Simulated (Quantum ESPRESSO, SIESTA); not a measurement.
# Out-of-plane response of monoclinic ZrO2 under biaxial strain, QE, PBE

Calculated with Quantum ESPRESSO 7.5: PBE; plane waves, GBRV 1.5 ultrasoft, 50/300 Ry; k-mesh 4×4×4. The first two cell vectors are strained alike from typed lattice constants; the third vector's length and the atoms are relaxed.

| in-plane strain (%) | 100 ln(c/c at zero strain) |
| --- | --- |
| -4 | ? |
| -3 | 3 |
| -2 | 2.141 |
| -1 | 0.767 |
| 0 | 0 |
| +1 | -0.742 |
| +2 | -1.467 |

**Question.** Fit a second-order form in the logarithmic strain to the rows given and extrapolate to the withheld row.

**Working.**

With u = ln[(1 + ε)/(1 + ε0)], counted from the row at ε0 = +0 % where y0 = 0, a second-order form y = y0 + a u + b u² makes v = (y − y0)/u a line in u.

| u | v |
| --- | --- |
| -0.0304592 | -98.4924 |
| -0.0202027 | -105.976 |
| -0.0100503 | -76.3159 |
| 0.00995033 | -74.5704 |
| 0.0198026 | -74.0811 |

With n = 5: mean u = -0.00619186, mean v = -85.8871, Σ(u − ū)² = 0.0017364, Σ(u − ū)(v − v̄) = 1.0400. Slope b = 1.0400 / 0.0017364 = 598.94; intercept a = v̄ − b ū = -82.179.

At the withheld row u = -0.04082, v = a + b u = -106.6, and y = y0 + u v.

Prediction at -4: 4.353. The run gave 3.824, so the fit is high by 0.53 (14 % of the value).

The first-order term says that the third edge changes by -0.82 % for each per cent of in-plane stretch at ε0. The second-order term makes up 23 % of v at the withheld row. Among the rows given, the largest miss of the fit is at -2, by 0.24 (4.5 % of the range of the table).

Limits: The nuclei are static. The DFT runs use Fermi–Dirac occupations of width 0.01 eV, and energies are free energies. The rows don't follow a smooth parabola (r.m.s. departure 2.6 % of their range), so v is no line in u and the first-order term is poorly fixed; a kink, the k-mesh or scatter of the relaxations can each do this.

Measured cost of this study's runs, whether or not they are used above (Quantum ESPRESSO's pw.x, PBE, ZrO2, 12 atoms, k-mesh 4×4×4), all on 2 MPI ranks of Arm Neoverse V2, shared host:

| run | runs | wall time |
| --- | --- | --- |
| cell relaxation | 7 | 7.7 to 29 min each |
| SCF | 7 | 1.9 to 2.3 min each |

[Hosts, paths, dates, database ids (printed as entryN), source tags and the programs' standing remarks are cut or masked in the printed files.]
